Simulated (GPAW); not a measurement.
## Magnetic state of 1 ML Ni on Ir(111), fcc site, 1 substrate layers from several starts

Wanted: the moments of 1 ML Ni on Ir(111), fcc site, 1 substrate layers and the energy of each order that was tried.

Main program and level: GPAW 26.7.0; LDA; plane waves with GPAW's PAW setups, scalar-relativistic.

Report form: the programs' logs are mostly left out.

**1. Set-up**

The cell holds 2 atoms: 1 Ir and 1 Ni. Cell: a = 2.709 Å, b = 2.709 Å, c = 16.070 Å, α = 90.0°, β = 90.0°, γ = 120.0°. pseudomorphic film on the substrate's lattice, hard-sphere layer spacings, unrelaxed, 14 A of vacuum. Vacuum lies along c.

The settings of this session are not all sound (see the inputs), so it shows what such settings give, not the properties of the crystal.

**2. Order 1, typed as ferro +**

The parallel start comes first: it fits the smallest cell, keeps the most symmetry and shows whether parallel moments form.

Contents of order1.py:

```python
import json
import numpy as np
from ase import Atoms
from ase.parallel import paropen, parprint
from gpaw import GPAW

atoms = Atoms(['Ir', 'Ni'],
    cell=[[2.709068, 0.0, 0.0],
         [-1.354534, 2.346121, 0.0],
         [0.0, 0.0, 16.070086]],
    scaled_positions=[[0.0, 0.0, 0.435592],
         [0.666667, 0.333333, 0.564408]],
    pbc=True,
    magmoms=[0.0, 1.0])
atoms.calc = GPAW(mode={'name': 'pw', 'ecut': 550},
    xc='LDA',
    kpts={'size': (6, 6, 1), 'gamma': True},
    occupations={'name': 'fermi-dirac', 'width': 0.3},
    convergence={'density': 1e-05, 'energy': 1e-05},
    maxiter=200,
    mixer={'name': 'pulay', 'beta': 0.1, 'nmaxold': 8, 'weight': 1},
    symmetry={'tolerance': 1e-4},
    txt='order1.txt')
e = atoms.get_potential_energy(force_consistent=True)
res = {'free_energy': e, 'energy_sigma0': atoms.get_potential_energy(), 'fermi_energy': atoms.calc.get_fermi_level()}
res['moments'] = atoms.get_magnetic_moments().tolist()
res['total'] = atoms.get_magnetic_moment()
parprint('site moments (muB):', np.round(res['moments'], 3))
parprint(f"total moment: {res['total']:.3f} muB")
parprint(f'free energy: {e:.6f} eV')
atoms.calc.write('order1.gpw')
n = atoms.calc.get_pseudo_density()
up, down = (atoms.calc.get_pseudo_density(spin=i) for i in (0, 1))
np.savez('grids.npz', density=n, spin=up - down)
with paropen('results.json', 'w') as f:
    json.dump(res, f)
```

Run with:

```console
$ OMP_NUM_THREADS=1 python3 order1.py > order1.log
```

The job ended after 15 s (1 MPI rank of AMD EPYC 9R45, shared host; peak memory 0.18 GiB).

Read from the output:

```
final state : non-magnetic
```

After 31 cycles the seed has died away: no moment is left.

**3. Run 2 (antiferro q=(0,1/2,0) +-)**

Reversing part of the moments tests the sign of the couplings between them.

The cell is doubled to 4 atoms to hold this order. Its mesh is chosen so that both cells sample the same points.

order2.py is the script of step 2 with these lines changed:

```diff
@@ -6,13 +6,15 @@
 
-atoms = Atoms(['Ir', 'Ni'],
+atoms = Atoms(['Ir', 'Ir', 'Ni', 'Ni'],
     cell=[[2.709068, 0.0, 0.0],
-         [-1.354534, 2.346121, 0.0],
+         [-2.709068, 4.692242, 0.0],
          [0.0, 0.0, 16.070086]],
     scaled_positions=[[0.0, 0.0, 0.435592],
-         [0.666667, 0.333333, 0.564408]],
+         [0.0, 0.5, 0.435592],
+         [0.666667, 0.1666665, 0.564408],
+         [0.666667, 0.6666665, 0.564408]],
     pbc=True,
-    magmoms=[0.0, 1.0])
+    magmoms=[0.0, 0.0, 1.0, -1.0])
 atoms.calc = GPAW(mode={'name': 'pw', 'ecut': 550},
     xc='LDA',
-    kpts={'size': (6, 6, 1), 'gamma': True},
+    kpts={'size': (6, 3, 1), 'gamma': True},
     occupations={'name': 'fermi-dirac', 'width': 0.3},
@@ -22,3 +24,3 @@
     symmetry={'tolerance': 1e-4},
-    txt='order1.txt')
+    txt='order2.txt')
 e = atoms.get_potential_energy(force_consistent=True)
@@ -30,3 +32,3 @@
 parprint(f'free energy: {e:.6f} eV')
-atoms.calc.write('order1.gpw')
+atoms.calc.write('order2.gpw')
 n = atoms.calc.get_pseudo_density()
```

Run with:

```console
$ OMP_NUM_THREADS=1 python3 order2.py > order2.log
```

Run time: 71 s. Hardware: 1 MPI rank; peak memory 0.3 GiB.

Spin moment in the augmentation sphere by atom:

| atom | spin moment in the augmentation sphere (μB) |
| --- | --- |
| Ir1 | 0.0001 |
| Ir2 | -0.0001 |
| Ni3 | 0.0000 |
| Ni4 | 0.0000 |

Read from the output:

```
final state : non-magnetic
```

It ends in the same state without moments as the first start; the 7.8e-4 meV between them is numerical noise.

**4. Order 3, typed as no spin polarisation**

A run without seeds gives the energy of the state without moments.

Contents of nospin.py:

```python
import json
import numpy as np
from ase import Atoms
from ase.parallel import paropen, parprint
from gpaw import GPAW

atoms = Atoms(['Ir', 'Ni'],
    cell=[[2.709068, 0.0, 0.0],
         [-1.354534, 2.346121, 0.0],
         [0.0, 0.0, 16.070086]],
    scaled_positions=[[0.0, 0.0, 0.435592],
         [0.666667, 0.333333, 0.564408]],
    pbc=True)
atoms.calc = GPAW(mode={'name': 'pw', 'ecut': 550},
    xc='LDA',
    kpts={'size': (6, 6, 1), 'gamma': True},
    occupations={'name': 'fermi-dirac', 'width': 0.3},
    convergence={'density': 1e-05, 'energy': 1e-05},
    maxiter=200,
    mixer={'name': 'pulay', 'beta': 0.1, 'nmaxold': 8, 'weight': 1},
    symmetry={'tolerance': 1e-4},
    txt='nospin.txt')
e = atoms.get_potential_energy(force_consistent=True)
res = {'free_energy': e, 'energy_sigma0': atoms.get_potential_energy(), 'fermi_energy': atoms.calc.get_fermi_level()}
parprint(f'free energy: {e:.6f} eV')
atoms.calc.write('nospin.gpw')
with paropen('results.json', 'w') as f:
    json.dump(res, f)
```

Run with:

```console
$ OMP_NUM_THREADS=1 python3 nospin.py > nospin.log
```

The job ended after 5.9 s (1 MPI rank; peak memory 0.17 GiB).

Numbers from this step:

```
final state : non-magnetic (no spin polarisation)
```

It ends in the same state without moments as the first start; the 4.3e-7 meV between them is numerical noise.

**5. Another try**

An input with a fault is tried, to see how the program answers.

Contents of run.py:

```python
import json
import numpy as np
from ase import Atoms
from ase.parallel import paropen, parprint
from gpaw import GPAW

atoms = Atoms(['Ir', 'Ni'],
    cell=[[2.709068, 0.0, 0.0],
         [-1.354534, 2.346121, 0.0],
         [0.0, 0.0, 16.070086]],
    scaled_positions=[[0.0, 0.0, 0.435592],
         [0.666667, 0.333333, 0.564408]],
    pbc=True,
    magmoms=[0.0, 1.0])
atoms.calc = GPAW(mode={'name': 'pw', 'ecut': 550},
    xc='LDA',
    kpts={'size': (6, 6, 1), 'gamma': True},
    occupations={'name': 'fermi-dirac', 'width': 0.3},
    convergence={'density': 1e-05, 'energy': 1e-05},
    nbands=2,
    maxiter=50,
    mixer={'name': 'pulay', 'beta': 0.1, 'nmaxold': 8, 'weight': 1},
    symmetry={'tolerance': 1e-4},
    txt='run.txt')
e = atoms.get_potential_energy(force_consistent=True)
res = {'free_energy': e, 'energy_sigma0': atoms.get_potential_energy(), 'fermi_energy': atoms.calc.get_fermi_level()}
res['moments'] = atoms.get_magnetic_moments().tolist()
res['total'] = atoms.get_magnetic_moment()
parprint('site moments (muB):', np.round(res['moments'], 3))
parprint(f"total moment: {res['total']:.3f} muB")
parprint(f'free energy: {e:.6f} eV')
atoms.calc.write('run.gpw')
with paropen('results.json', 'w') as f:
    json.dump(res, f)
```

Run with:

```console
$ OMP_NUM_THREADS=1 python3 run.py > run.log
```

Run time: 1.1 s. Hardware: 1 MPI rank; peak memory 0.11 GiB.

The run ended with an error.

The program's message: “ValueError: Too few bands! Electrons: 31.0, bands: 2”

The fault put into the input: fewer bands than electrons.

There must be at least one state for every electron of the larger spin.

**6. Ranking**

These are free energies at a smearing of 0.3 eV, so its entropy term is in the differences. They are divided by the number of seeded atoms, so that cells of unlike size compare. Wavevectors q in the names are fractions of the reciprocal vectors of the first run's cell.

Orders:

| start | final state | typed order kept | energy over the lowest (meV a seeded atom) | largest site moment (μB) | net moment (μB a primitive cell) | mesh matched | CPU time (s) |
| --- | --- | --- | --- | --- | --- | --- | --- |
| ferro + | non-magnetic | no | 0 | 0 | 8.19e-5 | yes | 15.12 |
| antiferro q=(0,1/2,0) +- | non-magnetic | no | 7.79e-4 | 1.00e-4 | 0 | yes | 70.87 |
| no spin polarisation | non-magnetic | - | 0 | 0 | 0 | yes | 5.83 |

**7. Results**

```yaml
lowest_state_found: non-magnetic (typed ferro +)
largest_site_moment: 0 μB
```

**Reading.** The lowest state carries no moment above 0.15 μB, and no start kept one. Only 3 starts are shown; other collinear patterns, canted and longer-period orders are not.

[Logs and program files are shortened in this print: banners, set-up blocks, solver, clock and traceback lines can be left out without a mark of their own.]

[Logs are printed without paths, hosts, clocks, repeated set-up lines and the standing remarks that a program may print on its own settings, such as how far it seeks lower states.]

[Hosts, paths, dates, database ids (printed as entryN), source tags and the programs' standing remarks are cut or masked in the printed files.]

[Where a cell is said to come from a database of computed structures, the database is the Materials Project.]
